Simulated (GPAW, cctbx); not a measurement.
# By hand: from a DFT structure factor to an extinction distance in MnAu

MnAu, Pm-3m (no. 221), a = 3.2182 Å, b = 3.2182 Å, c = 3.2182 Å, α = 90.00°, β = 90.00°, γ = 90.00°.

| atom | mult. | x | y | z |
| --- | --- | --- | --- | --- |
| Au1 | 1 | 1/2 | 1/2 | 1/2 |
| Mn1 | 1 | 0 | 0 | 0 |

The structure was built from the caesium chloride structure type, with a starting volume within about 10 % of a database entry's, and then relaxed; it need not be the stable form.

A DFT run (GPAW, PBE, 450 eV, 7×7×7 k-points, Fermi–Dirac width 0.1 eV, spin-polarised) gives the static X-ray structure factor of 010 as 50.144 e for the conventional cell; superposed free atoms give 50.349 e. **Problem.** Find the Fourier component V of the crystal potential and the two-beam extinction distance at 80 kV in both cases.

### 1. Geometry

The cell volume is Ω = 33.33 Å³ and d(010) = 3.2182 Å, so g = 1/d = 0.3107 Å⁻¹.

### 2. The nuclei

Electrons feel nuclei as well as electrons, so the nuclear charges are summed with the same phases.

Phase sums Σ exp(2πi h·x), turned so that the total is real and positive: Au +1.000, Mn -1.000. Then F_Z = 79 × (+1.000) + 25 × (-1.000) = 54.00 e. The electron term has the same sign for this reflection.

### 3. Mott–Bethe

Poisson's equation, term by term, gives V = (e/4πε₀)(F_Z − F)/(πΩg²), with e/4πε₀ = 14.3996 V Å.

The prefactor is 14.3996 × 3.2182²/(π × 33.33) = 1.42422 V per electron. Free atoms: (54.00 − 50.349) × 1.42422 = 5.200 V. Crystal: (54.00 − 50.144) × 1.42422 = 5.492 V. F changes by -0.41 % and V by +5.6 %: the same 0.20 e is measured against F_Z − F = 3.7 e in place of F = 50.3 e.

### 4. Extinction distance

In the two-beam case ξ = 1/(λU) with U = 2γm₀eV/h², that is ξ = 150.41 V Å²/(γλV).

At 80 kV, λ = 0.04176 Å and γ = 1.1566. Free atoms: ξ = 599 Å. Crystal: ξ = 567 Å. The thickness fringes go as sin²(πt/ξ), so the two patterns slip by a quarter of a period when t|1/ξ₁ − 1/ξ₀| = 1/4, at t ≈ 267 nm. Thermal motion, absorption and many-beam coupling, left out here, change a real pattern.

### 5. Answer

V(010) is 5.49 V against 5.20 V, and ξ is 567 against 599 Å. Limits: static atoms, two beams; a ferromagnetic start is the only order tried, and the real ground state may be antiferromagnetic or insulating.

What the underlying runs cost (MnAu), on shared hosts:

| program | run | level | atoms | k-mesh | cutoff | hardware | wall time |
| --- | --- | --- | --- | --- | --- | --- | --- |
| GPAW | relaxation | PBE, spin-polarised | 2 | 6×6×6 | 570 eV | 4 MPI ranks of Arm Neoverse N1 | 54 s |
| GPAW | SCF and density | PBE, spin-polarised | 2 | 7×7×7 | 450 eV | 4 MPI ranks of Arm Neoverse N1 | 13 s |
| cctbx | structure factors | – | – | – | – | 1 thread of Arm Neoverse N1 | 0.45 s |

Each time is that of one step. Some steps read the files of earlier runs, which need not all be listed here.
